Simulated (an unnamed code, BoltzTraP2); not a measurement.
# Band extrema and thermoelectric coefficients of TlAgF2 (invented, alpha-NaFeO2 type), part 2 of 4

Aim: where do the bands of TlAgF2 (invented, alpha-NaFeO2 type) have their extrema, how heavy are electrons and holes, and what Seebeck coefficient follows?

unnamed code; DFT LDA, scalar-relativistic, plane waves, PAW.

So far, gap on the ground-state mesh (eV): step 2 (a first look on a coarse mesh) 0.561; step 3 (relaxing cell and atoms) 1.04.

## 4. Relaxing the structure

Band edges move by tens of meV for each per cent of volume, so cell and ions are relaxed before anything is read from the bands.

input.yaml reads:

```yaml
crystal:
  lattice:
    - [1.9397447652, 1.1199121623, 4.7430505237]
    - [-1.9397447652, 1.1199121623, 4.7430505237]
    - [0.0, -2.2398243247, 4.7430505237]
  atoms:
    - { symbol: Ag, position: [1.0, 0.0, 0.0] }
    - { symbol: Tl, position: [0.5, 0.5, 0.5] }
    - { symbol: F, position: [0.2698043044, 0.2698043044, 0.2698043044] }
    - { symbol: F, position: [0.7301956956, 0.7301956956, 0.7301956956] }
kpoints:
  mp_grid: { grid: [9, 9, 9] }
hamiltonian:
  xc: lda
scf:
  occupations: { method: gaussian, width: 0.02 }
output:
  forces: true
  stress: true
  eigenvalues: true
  write_density: true
  write_potential: true
  elf: true
  volumetric_format: npy
relax:
  adjacent_minimum: "off"
  f_tol: 0.005
  max_steps: 80
  cell: { stress_tol: 0.05 }
```

Command:

```
$ dft run input.yaml --threads 2 --pin off --max-ram 5120MiB --backend cpu --events-out ev --progress --plain --runs-dir out
```

Numbers of over 12 decimals in the logs are rounded to 6 here.

Output:

```text
[...]
Crystal: 4 atoms, lattice volume = 61.821 Å³
Basis set: ecut = 420 eV, 1221 PW (Γ)
Bands: 28, of which v1, the nominal top of the filled ones, is band 23 counted from 1 (22 counted from 0)
Symmetry: 12 space group operations
[...]
k-points: 85 of 729
[...]
SCF iter   1: F=—  HF=-20191.573837 eV  |F-HF|=—  |Δ(HF+E_count)|=         —  Δρ=1.96e-2  dr2=1.82e-1  ethr=1.77e-3  ⟨swp⟩=5.4  Hψ=9353  notcnv=0
[...]
SCF iter   7: F=-20191.522658 eV  HF=-20191.522658 eV  |F-HF|=1.10e-8  |Δ(HF+E_count)|=   1.47e-8  Δρ=5.33e-6  dr2=2.41e-8  ethr=2.17e-10  ⟨swp⟩=11.2  Hψ=14879  notcnv=0
SCF 1 converged in 7 iterations: F = -20191.522658 eV  dr2 = 2.41e-8
[...]
relax step   1: F+E_penalty+E_count = -20191.52265831 eV  Δ(F+E_penalty+E_count) = +0.000e0 eV  max|allowed force component| = 1.185e-2 eV/Å  Δτ_max = 0.0000 Å  P = +0.119 GPa  Ω = 61.821 Å³  (7 SCF iters, dr2 threshold 1.00e-7 eV, accepted)
Crystal: 4 atoms, lattice volume = 61.986 Å³
Basis set: ecut = 420 eV, 1233 PW (Γ)
[...]
SCF iter   6: F=-20191.522090 eV  HF=-20191.522090 eV  |F-HF|=9.68e-10  |Δ(HF+E_count)|=   1.70e-9  Δρ=2.10e-6  dr2=1.98e-9  ethr=3.78e-11  ⟨swp⟩=5.0  Hψ=13001  notcnv=0
SCF 2 converged in 6 iterations: F = -20191.522090 eV  dr2 = 1.98e-9
relax step   2: F+E_penalty+E_count = -20191.52209013 eV  Δ(F+E_penalty+E_count) = +5.682e-4 eV  max|allowed force component| = 6.208e-3 eV/Å  Δτ_max = 0.0050 Å  P = -0.124 GPa  Ω = 61.986 Å³  energy of the carried Pulay correction = -6.026e-4 eV  (6 SCF iters, dr2 threshold 5.35e-8 eV, accepted)
Crystal: 4 atoms, lattice volume = 61.890 Å³
[...]
SCF iter   6: F=-20191.522497 eV  HF=-20191.522497 eV  |F-HF|=8.00e-11  |Δ(HF+E_count)|=  4.95e-10  Δρ=7.45e-7  dr2=2.35e-10  ethr=6.23e-12  ⟨swp⟩=4.0  Hψ=12146  notcnv=0
SCF 3 converged in 6 iterations: F = -20191.522497 eV  dr2 = 2.35e-10
relax step   3: F+E_penalty+E_count = -20191.52249689 eV  Δ(F+E_penalty+E_count) = -4.068e-4 eV  max|allowed force component| = 2.593e-4 eV/Å  Δτ_max = 0.0014 Å  P = -0.005 GPa  Ω = 61.890 Å³  energy of the carried Pulay correction = -2.508e-4 eV  (6 SCF iters, dr2 threshold 5.14e-8 eV, accepted)
[...]
SCF iter   8: F=-20191.522806 eV  HF=-20191.522806 eV  |F-HF|=3.64e-12  |Δ(HF+E_count)|=    0.00e0  Δρ=3.21e-10  dr2=5.59e-17  ethr=1.00e-12  ⟨swp⟩=2.0  Hψ=5974  notcnv=0
SCF 4 converged in 8 iterations: F = -20191.522806 eV  dr2 = 5.59e-17
relax step   4: F+E_penalty+E_count = -20191.52280573 eV  Δ(F+E_penalty+E_count) = -3.088e-4 eV  max|allowed force component| = 3.021e-4 eV/Å  Δτ_max = 0.0000 Å  P = +0.002 GPa  Ω = 61.890 Å³  stress off target by 1.60e-2 GPa  SCF on the basis re-selected at this cell (its energy is not comparable with the rows above)  (8 SCF iters)
basis re-selected at this cell: Δ(F+E_penalty+E_count) = -3.088e-4 eV, ΔP = +0.007 GPa vs the last step (what re-selecting the basis moved, of the pressure what is left beyond the Pulay correction that the steps carried, after the strain that the cell walked since its last selection, with what the two solves' SCF thresholds leave and, on support functions, any second-order correction that the steps lacked; it is no m [...]
SCF converged after 8 iterations
Free energy (F): -20191.522806 eV
[...]
Internal energy: -20191.522806 eV  (E = F + TS)
E sigma→0 (E₀):  -20191.522806 eV
Fermi energy:    9.514127 eV
[...]
--- Forces (eV/Å), atoms counted from 1 ---
  atom   1  Ag     0.00000000     0.00000000    -0.00000000
  atom   2  Tl    -0.00000000     0.00000000     0.00000000
  atom   3  F     -0.00000000     0.00000000    -0.00030207
  atom   4  F      0.00000000    -0.00000000     0.00030207
  max |Σ_I F_I| component: 2.31e-18 eV/Å
--- Stress (GPa, compression-positive) ---
        0.011020       0.000000       0.000000
        0.000000       0.011020       0.000000
        0.000000       0.000000      -0.016038
  P = ⅓ Tr σ = 0.0020 GPa (0.020 kbar)
--- Band table (eV; the first three rows and the last of 85) ---
  k-point 0: bands = [... 19 lower, 7.1020, 7.6826, 8.8580, 8.8580, 12.2693, 14.7951, 16.3346, 16.3346, ... 1 higher]
  k-point 1: bands = [... 19 lower, 7.1666, 7.6490, 8.6846, 8.8035, 12.5098, 14.1737, 16.3815, 16.5501, ... 1 higher]
  k-point 2: bands = [... 19 lower, 7.2706, 7.5748, 8.5424, 8.6834, 12.6958, 13.6276, 16.4407, 16.7184, ... 1 higher]
  k-point 84: bands = [... 19 lower, 7.2950, 7.6887, 8.7669, 8.8928, 10.3095, 16.2520, 17.4632, 18.7623, ... 1 higher]
--- Relaxed structure (3 steps of the walk, 3 accepted, 1 SCFs on fresh bases) ---
[...]
cell:  # Å, volume = 61.8898 Å³
    - [1.941405, 1.120871, 4.740193]
    - [-1.941405, 1.120871, 4.740193]
    - [0, -2.241742, 4.740193]
  atoms:
    - { symbol: Ag, position: [1.0, 5.551115123125783e-17, 0.0] }
    - { symbol: Tl, position: [0.5, 0.5, 0.500000] }
    - { symbol: F, position: [0.270060, 0.270060, 0.270060] }
    - { symbol: F, position: [0.729940, 0.729940, 0.729940] }
```

Elapsed: 21 s, on 2 threads of AMD EPYC 7R43, shared host; peak memory 0.5 GiB.

Relaxation path:

```csv
step,energy less that of the first step (eV),largest force component (eV/Å),pressure (GPa),volume (Å³)
1,0.0000,0.0118,0.12,61.82
2,0.0006,0.0062,-0.12,61.99
3,0.0002,0.0003,0.00,61.89
4*,-0.0001,0.0003,0.00,61.89
```

Relaxation steps marked * repeat the geometry before them on a plane-wave basis chosen anew for their cell, so energy and pressure can jump there.

The run keeps the 12 symmetry operations that it works with, so distortions that break them were not tested.

```csv
"conventional cell, symmetrised",before,after,change
a (Å),3.879,3.883,+0.1 %
b (Å),3.879,3.883,+0.1 %
c (Å),14.229,14.221,-0.1 %
volume (Å³/atom),15.46,15.47,+0.1 %
```

The relaxed structure:

```xyz
4
Lattice="1.9414 1.1209 4.7402 -1.9414 1.1209 4.7402 0.0000 -2.2417 4.7402" Properties=species:S:1:pos:R:3 pbc="T T T"
Ag    1.9414    1.1209    4.7402
Tl    0.0000    0.0000    7.1103
F     0.0000    0.0000    3.8404
F     0.0000    0.0000   10.3802
```

Numbers from this step:

```yaml
free_energy: -20191.5228 eV
pressure: 0.002000 GPa
energy_per_atom: -5047.8807 eV
volume_per_atom: 15.47 Å³
vbm_k: 0.3333, 0.3333, -0.4444
cbm_k: 0.4444, 0.4444, 0.4444
gap_on_the_ground_state_mesh: 1.065 eV
direct_gap_on_the_ground_state_mesh: 1.252 eV
```

ELF in the ac plane of the cell as run, not the conventional one, at fractional y = 0.270, with atoms of F within 0.2 Å of it. It is the smooth field of the valence electrons, not physical close to the nuclei.

Ten even steps from '0' (0.03) to '9' (0.78), each cell a mean:
```
10011001002332
21013321001233
21013444210123
21002455431012
00001345553100
10000245454200
45420024555411
59984002445420
39999400234430
17978940012331
03997982000111
00499994000000
00037995001110
00001354102221
```
Columns run along a (5.2 Å), rows up along c (5.2 Å). Atoms in or near the plane, at fractional coordinates: F at (0.27, 0.27).

Valence density in the ac plane of the cell as run, not the conventional one, at fractional y = 0.270, with atoms of F within 0.2 Å of it. It is the smooth field of the valence electrons, not physical close to the nuclei.

Ten steps, logarithmic in the rise over the least value, from '_' (0 e/Å³) to '@' (11 e/Å³), each cell a mean:
```
..______............--====--
--..__....::::......::--++==
--::....::------::....::--==
--::......--======::....::--
::::..__..::==++++==::......
..::..____..--++**++==::....
::----..____::--++++==--....
--++**==::____::--====--::..
::++%%%%**::____..::----::..
..==%%@@@@**::____....::....
__::++@@@@%%==..____......__
____::++%%%%**--........____
______::==++++--::::::::..__
________..::--::..::------..
```
Columns run along a (5.2 Å), rows up along c (5.2 Å). Atoms in or near the plane, at fractional coordinates: F at (0.27, 0.27).

Electrostatic potential energy in the ac plane of the cell as run, not the conventional one, at fractional y = 0.270, with atoms of F within 0.2 Å of it. With pseudopotentials it is smooth inside the atoms' cores, unlike the true potential.

Values in eV, 14 rows by 14 columns, each cell a mean:
```
 10  12  13  12  12  12  12  13  13  11   6  -2  -3   4
  6  11  12  11  10   8   9  11  12  12  10   3  -4  -3
  2   9  11  11   9   4   1   4   8  11  11   9   3  -2
  5   8  11  12   9   3  -8 -11  -3   6  11  11  10   6
 10  10  12  12  11   6  -7 -20 -20  -6   6  11  12  11
 13  13  13  13  13  10   2 -14 -24 -20  -3   8  12  13
 13  13  13  14  14  13   9   0 -14 -20 -11   4  11  13
 13   3  -5   6  13  14  13   9   2  -7  -8   1   9  12
 13  -2 -24 -21  -2  13  14  13  10   6   3   4   8  12
 13   9 -19 -26 -24  -2  13  14  13  11   9   9  10  12
 13  14   1 -22 -26 -21   6  14  13  12  12  11  11  12
 13  14  14   1 -19 -24  -5  13  13  12  11  11  12  13
 13  14  14  14   9  -2   3  13  13  10   8   9  11  12
 12  13  13  13  13  13  13  13  13  10   5   2   6  10
```
Columns run along a (5.2 Å; values clipped at the 3rd and 97th percentile), rows up along c (5.2 Å). Atoms in or near the plane, at fractional coordinates: F at (0.27, 0.27).

## 5. Tighter thresholds

The runs that follow take small differences, which need a base closer to rest than an ordinary relaxation gives.

input.yaml reads:

```yaml
crystal:
  lattice:
    - [1.9414054791, 1.1208709759, 4.7401926331]
    - [-1.9414054791, 1.1208709759, 4.7401926331]
    - [0.0, -2.2417419519, 4.7401926331]
  atoms:
    - { symbol: Ag, position: [1.0, 0.0, 0.0] }
    - { symbol: Tl, position: [0.5, 0.5, 0.5] }
    - { symbol: F, position: [0.2700600053, 0.2700600053, 0.2700600053] }
    - { symbol: F, position: [0.7299399947, 0.7299399947, 0.7299399947] }
kpoints:
  mp_grid: { grid: [9, 9, 9] }
hamiltonian:
  xc: lda
scf:
  occupations: { method: fixed }
output:
  forces: true
  stress: true
  eigenvalues: true
relax:
  adjacent_minimum: "off"
  f_tol: 0.001
  max_steps: 60
  cell: { stress_tol: 0.01 }
```

Output:

```text
[...]
Crystal: 4 atoms, lattice volume = 61.890 Å³
Basis set: ecut = 420 eV, 1221 PW (Γ)
Bands: 28, of which v1, the nominal top of the filled ones, is band 23 counted from 1 (22 counted from 0)
Symmetry: 12 space group operations
[...]
k-points: 85 of 729
[...]
cell:  # Å, volume = 61.8660 Å³
    - [1.942207, 1.121334, 4.734460]
    - [-1.942207, 1.121334, 4.734460]
    - [0, -2.242667, 4.734460]
  atoms:
    - { symbol: Ag, position: [1.0, 1.1102230246251565e-16, 5.551115123125783e-17] }
    - { symbol: Tl, position: [0.5, 0.5, 0.500000] }
    - { symbol: F, position: [0.270087, 0.270087, 0.270087] }
    - { symbol: F, position: [0.729913, 0.729913, 0.729913] }
[key lines of the parts left out:]
SCF converged after 5 iterations
Free energy (F): -20191.522833 eV
Fermi energy:    8.984884 eV
P = ⅓ Tr σ = 0.0025 GPa (0.025 kbar)
```

Elapsed: 21 s, on 2 threads; peak memory 0.48 GiB.

The steps of the relaxation:

```csv
step,energy less that of the first step (eV),largest force component (eV/Å),pressure (GPa),volume (Å³)
1,0.0000,0.0003,0.00,61.89
2,0.0000,0.0002,0.00,61.88
3,-0.0001,0.0008,-0.01,61.88
4,-0.0001,0.0001,0.01,61.87
5*,0.0000,0.0001,0.00,61.87
```

Relaxation steps marked * repeat the geometry before them on a plane-wave basis chosen anew for their cell, so energy and pressure can jump there.

The run keeps the 12 symmetry operations that it works with, so distortions that break them were not tested.

```csv
"conventional cell, symmetrised",before,after,change
a (Å),3.883,3.884,+0.0 %
b (Å),3.883,3.884,+0.0 %
c (Å),14.221,14.203,-0.1 %
volume (Å³/atom),15.47,15.47,-0.0 %
```

The relaxed structure:

```xyz
4
Lattice="1.9422 1.1213 4.7345 -1.9422 1.1213 4.7345 0.0000 -2.2427 4.7345" Properties=species:S:1:pos:R:3 pbc="T T T"
Ag    1.9422    1.1213    4.7345
Tl    0.0000    0.0000    7.1017
F     0.0000    0.0000    3.8361
F     0.0000    0.0000   10.3672
```

This step gave:

```yaml
pressure: 0.002494 GPa
gap_on_the_ground_state_mesh: 1.068 eV
direct_gap_on_the_ground_state_mesh: 1.256 eV
```

The cell shrank by 0.0 % in volume.

## 6. Band mesh and path

A mesh of 18×18×18 points at fixed density shows where the extrema lie and feeds the interpolation.

input.yaml reads:

```yaml
crystal:
  lattice:
    - [1.9422069662, 1.1213337148, 4.7344603617]
    - [-1.9422069662, 1.1213337148, 4.7344603617]
    - [0.0, -2.2426674296, 4.7344603617]
  atoms:
    - { symbol: Ag, position: [1.0, 0.0, 0.0] }
    - { symbol: Tl, position: [0.5, 0.5, 0.5] }
    - { symbol: F, position: [0.2700866875, 0.2700866875, 0.2700866875] }
    - { symbol: F, position: [0.7299133125, 0.7299133125, 0.7299133125] }
kpoints:
  mp_grid: { grid: [9, 9, 9] }
  band_path:
    path:
      - [[0.0, 0.0, 0.0], [0.5, 0.5, 0.5], [0.79593627, 0.20406373, 0.5]]
      - [[0.5, -0.20406373, 0.20406373], [0.5, 0.0, 0.0], [0.0, 0.0, 0.0], [0.35203187, -0.35203187, 0.0]]
      - [[0.64796813, 0.0, 0.35203187], [0.5, 0.0, 0.5], [0.0, 0.0, 0.0]]
    npoints: 8
hamiltonian:
  xc: lda
scf:
  occupations: { method: gaussian, width: 0.01 }
  n_extra_bands: 10
output:
  eigenvalues: true
  boltztrap: { nscf_kmesh: [18, 18, 18] }
checkpoint:
  read: start.run
  write: ck
  compress: false
  write_wavefunctions: false
  write_every: 100000
```

Output:

```text
[...]
Crystal: 4 atoms, lattice volume = 61.866 Å³
Basis set: ecut = 420 eV, 1233 PW (Γ)
Bands: 33, of which v1, the nominal top of the filled ones, is band 23 counted from 1 (22 counted from 0)
Symmetry: 12 space group operations
[...]
k-points: 85 of 729
[...]
SCF iter   1: F=—  HF=-20191.522833 eV  |F-HF|=—  |Δ(HF+E_count)|=         —  Δρ=2.17e-7  dr2=1.59e-11  ethr=1.66e-8  ⟨swp⟩=3.4  Hψ=20185  notcnv=0
eigensolver tolerance schedule: the retry pair's looser diagonalisation over-reported the residual by 480896.18 of it (diagonalisation noise at an unbounded share of the residual, at the tolerance the schedule requests for it); recorded, not acted on — ethr = c·dr2/N_el stays at c = 1.0e-1
[...]
SCF iter   6: F=-20191.522833 eV  HF=-20191.522833 eV  |F-HF|=3.64e-12  |Δ(HF+E_count)|=  3.64e-12  Δρ=5.55e-10  dr2=1.45e-16  ethr=1.00e-12  ⟨swp⟩=1.0  Hψ=5950  notcnv=0
SCF 1 converged in 6 iterations: F = -20191.522833 eV  dr2 = 1.45e-16
[...]
NSCF: frozen V_eff on 59 k-points
[...]
SCF converged after 6 iterations
Free energy (F): -20191.522833 eV
[...]
Internal energy: -20191.522833 eV  (E = F + TS)
E sigma→0 (E₀):  -20191.522833 eV
Fermi energy:    9.519180 eV
[...]
--- Band table (eV; the first three rows and the last of 85) ---
  k-point 0: bands = [... 19 lower, 7.1042, 7.6862, 8.8606, 8.8606, 12.2799, 14.8097, 16.3296, 16.3296, ... 6 higher]
  k-point 1: bands = [... 19 lower, 7.1690, 7.6528, 8.6877, 8.8063, 12.5195, 14.1793, 16.3775, 16.5590, ... 6 higher]
  k-point 2: bands = [... 19 lower, 7.2727, 7.5791, 8.5456, 8.6860, 12.6994, 13.6346, 16.4396, 16.7367, ... 6 higher]
  k-point 84: bands = [... 19 lower, 7.2968, 7.6976, 8.7697, 8.8962, 10.3159, 16.2535, 17.4643, 18.7632, ... 6 higher]
```

Run time: 28 s. Hardware: 2 threads; peak memory 0.78 GiB; 55 s of CPU time.

The electronic bands at the labelled points (eV, zero at the Fermi level of the run; v1 is the highest filled band, c1 the lowest empty one):

```csv
point,v4,v3,v2,v1,c1,c2,c3
Γ,-2.42,-1.83,-0.66,-0.66,2.76,5.29,6.81
halfway,-2.47,-1.94,-0.69,-0.69,1.50,7.37,7.37
T,-2.23,-1.61,-0.72,-0.72,0.46,8.18,8.18
halfway,-2.29,-2.14,-0.97,-0.59,1.97,4.46,6.33
H2,-2.15,-1.79,-1.42,-1.10,3.03,3.82,4.75
jump to H0,-2.15,-1.79,-1.42,-1.10,3.03,3.82,4.75
halfway,-2.15,-1.86,-1.62,-0.69,2.78,4.53,6.09
L,-2.31,-1.65,-1.46,-0.98,2.39,6.21,6.81
halfway,-2.24,-1.96,-0.95,-0.86,3.05,4.23,6.92
Γ,-2.42,-1.83,-0.66,-0.66,2.76,5.29,6.81
halfway,-2.19,-1.96,-1.32,-0.68,2.92,4.35,6.33
S0,-2.14,-1.84,-1.51,-0.93,3.05,3.65,5.46
jump to S2,-2.14,-1.84,-1.51,-0.93,3.05,3.65,5.46
halfway,-2.19,-1.60,-1.20,-1.10,2.15,4.38,4.83
F,-2.23,-1.58,-1.02,-0.91,1.70,4.52,4.59
halfway,-2.23,-1.86,-1.26,-0.91,2.85,3.99,6.71
Γ,-2.42,-1.83,-0.66,-0.66,2.76,5.29,6.81
```

On this path the gap is indirect, 1.02 eV, with the valence top between T and H2 and the conduction bottom at T. The least direct gap is 1.19 eV.

## 7. Locating the extrema

An extremum need not lie on a mesh point. Small steps around each candidate give slope and curvature, and a Newton step moves towards the true extremum.

input.yaml, the sections that differ from step 6:

```yaml
kpoints:
  mp_grid: { grid: [9, 9, 9] }
output:
  eigenvalues: true
  eigenstates:
    kpoints:
      - [0.333333333, 0.333333333, -0.444444444]
      - [0.34981452, 0.316852146, -0.444444444]
      - [0.342848751, 0.342848751, -0.46347528]
      - [0.373509035, 0.373509035, -0.404268743]
      - [0.351715709, 0.328407791, -0.457901277]
      - [0.338258876, 0.314950958, -0.430987612]
      - [0.373395803, 0.350087885, -0.416035934]
      - [0.316578782, 0.293270863, -0.472852955]
      [... 30 more points cut here ...]
# crystal, hamiltonian, scf, checkpoint: as in step 6
```

Output:

```text
[...]
Crystal: 4 atoms, lattice volume = 61.866 Å³
Basis set: ecut = 420 eV, 1233 PW (Γ)
Bands: 33, of which v1, the nominal top of the filled ones, is band 23 counted from 1 (22 counted from 0)
Symmetry: 12 space group operations
[...]
k-points: 85 of 729
[...]
SCF iter   6: F=-20191.522833 eV  HF=-20191.522833 eV  |F-HF|=3.64e-12  |Δ(HF+E_count)|=  3.64e-12  Δρ=5.55e-10  dr2=1.45e-16  ethr=1.00e-12  ⟨swp⟩=1.0  Hψ=5950  notcnv=0
SCF 1 converged in 6 iterations: F = -20191.522833 eV  dr2 = 1.45e-16
[...]
SCF converged after 6 iterations
Free energy (F): -20191.522833 eV
[...]
Internal energy: -20191.522833 eV  (E = F + TS)
E sigma→0 (E₀):  -20191.522833 eV
Fermi energy:    9.519180 eV
[...]
--- Band table (eV; the first three rows and the last of 85) ---
  k-point 0: bands = [... 19 lower, 7.1042, 7.6862, 8.8606, 8.8606, 12.2799, 14.8097, 16.3296, 16.3296, ... 6 higher]
  k-point 1: bands = [... 19 lower, 7.1690, 7.6528, 8.6877, 8.8063, 12.5195, 14.1793, 16.3775, 16.5590, ... 6 higher]
  k-point 2: bands = [... 19 lower, 7.2727, 7.5791, 8.5456, 8.6860, 12.6994, 13.6346, 16.4396, 16.7367, ... 6 higher]
  k-point 84: bands = [... 19 lower, 7.2968, 7.6976, 8.7697, 8.8962, 10.3159, 16.2535, 17.4643, 18.7632, ... 6 higher]
```

Wall time 7.9 s (2 threads); peak memory 0.48 GiB; 15 s of CPU time.

## 8. Locating the extrema

input.yaml, the sections that differ from step 7:

```yaml
output:
  eigenvalues: true
  eigenstates:
    kpoints:
      - [0.347609535, 0.347609535, -0.429699032]
      - [0.353103264, 0.342115806, -0.429699032]
      - [0.350781341, 0.350781341, -0.436042644]
      - [0.361001436, 0.361001436, -0.416307132]
      - [0.353736994, 0.345967688, -0.434184643]
      - [0.349251383, 0.341482077, -0.425213421]
      - [0.360963692, 0.353194386, -0.420229528]
      - [0.342024685, 0.334255379, -0.439168536]
      [... 30 more points cut here ...]
# crystal, kpoints, hamiltonian, scf, checkpoint: as in step 7
```

Output:

```text
[...]
Crystal: 4 atoms, lattice volume = 61.866 Å³
Basis set: ecut = 420 eV, 1233 PW (Γ)
Bands: 33, of which v1, the nominal top of the filled ones, is band 23 counted from 1 (22 counted from 0)
Symmetry: 12 space group operations
[...]
k-points: 85 of 729
[...]
--- Band table (eV; the first three rows and the last of 85) ---
  k-point 0: bands = [... 19 lower, 7.1042, 7.6862, 8.8606, 8.8606, 12.2799, 14.8097, 16.3296, 16.3296, ... 6 higher]
  k-point 1: bands = [... 19 lower, 7.1690, 7.6528, 8.6877, 8.8063, 12.5195, 14.1793, 16.3775, 16.5590, ... 6 higher]
  k-point 2: bands = [... 19 lower, 7.2727, 7.5791, 8.5456, 8.6860, 12.6994, 13.6346, 16.4396, 16.7367, ... 6 higher]
  k-point 84: bands = [... 19 lower, 7.2968, 7.6976, 8.7697, 8.8962, 10.3159, 16.2535, 17.4643, 18.7632, ... 6 higher]
[key lines of the parts left out:]
SCF converged after 6 iterations
Free energy (F): -20191.522833 eV
Fermi energy:    9.519180 eV
```

The job ended after 4.7 s (2 threads; peak memory 0.48 GiB; 9.1 s of CPU time).

(Continued in part 3 of 4.)

[Launcher and loader lines and one remark on files are left out of these logs.]

[Logs are printed without paths, hosts, clocks, repeated set-up lines and the standing remarks that a program may print on its own settings, such as how far it seeks lower states.]

[Hosts, paths, dates, database ids (printed as entryN), source tags and the programs' standing remarks are cut or masked in the printed files.]
